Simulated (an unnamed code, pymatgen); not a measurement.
# Indexing a powder pattern

The list is the powder pattern of one crystalline phase, taken with Cu Kα1 X-rays, λ = 1.54056 Å. Its formula is Ag2BiRuO4.

The pattern is calculated, not measured: kinematic powder X-ray diffraction, neutral independent atoms without anomalous dispersion, Lorentz-polarisation factor of an unpolarised beam without monochromator (pymatgen; no thermal factor). Listed are lines of intensity 1 or more between 5° and 65°.

2θ in degrees (relative intensity): 16.431 (4.3), 21.108 (12), 27.597 (3.3), 31.655 (3.5), 32.286 (100), 33.213 (32), 39.425 (45), 42.978 (1.9), 43.708 (3.3), 45.141 (3.6), 46.539 (2.3), 51.415 (2.0), 52.476 (34), 56.981 (15), 58.757 (22), 62.592 (2.0)

Find the lattice, the cell and the symmetry.

A cell with tetragonal axes accounts for every line: 1/d² = (h² + k²)/a² + l²/c². Least squares over the listed lines gives 1/a² = 0.047938 and 1/c² = 0.008604 Å⁻².

```
2θ (°)  1/d² obs  hkl  1/d² calc
16.431   0.03441  002    0.03442
21.108   0.05654  101    0.05654
27.597   0.09588  110    0.09588
31.655   0.12537  103    0.12537
32.286   0.13029  112    0.13029
33.213   0.13766  004    0.13766
39.425   0.19175  200    0.19175
42.978   0.22617  202    0.22617
43.708   0.23354  114    0.23354
45.141   0.24829  211    0.24829
46.539   0.26304  105    0.26304
51.415   0.31713  213    0.31712
52.476   0.32942  204    0.32941
56.981   0.38350  220    0.38350
58.757   0.40562  116    0.40562
62.592   0.45478  215    0.45479
```

Cell: a = 4.5673 Å, c = 10.7808 Å; volume 224.9 Å³.

All indices obey h+k+l=2n, so the lattice is body-centred (I). The space group sets no further condition on zones or rows. Absences alone leave I4, I-4, I4/m, I422, I4mm, I-4m2, I-42m and I4/mmm; intensities must choose among them.

In the model, 2 formula units of Ag2BiRuO4 fill the cell, 14.1 Å³ a site, density 8.71 g/cm³.

Structure used (Ag2BiRuO4, I-4m2 (no. 119)):

```csv
site,atom,x,y,z
2c,Bi,0,1/2,1/4
2d,Ag,1/2,0,1/4
2b,Ag,1/2,1/2,0
2a,Ru,0,0,0
4e,O,1/2,1/2,0.3143
4f,O,0,1/2,0.4736
```

A made-up structure: cell and coordinates come from a PBE relaxation of a made-up starting structure.

Measured cost of the runs behind these results (Ag2BiRuO4), all on 4 threads of Arm Neoverse V1, shared host:

| program | run | level | atoms | k-mesh | cutoff | wall time |
| --- | --- | --- | --- | --- | --- | --- |
| pymatgen | X-ray powder pattern | – | – | – | – | 1.8 s |
| unnamed code | cell relaxation | PBE | 8 | 8×8×8 | 420 eV | 2.2 min |

[Logs are printed without paths, hosts, clocks, repeated set-up lines and the standing remarks that a program may print on its own settings, such as how far it seeks lower states.]

[A formula made up here can match a known compound.]
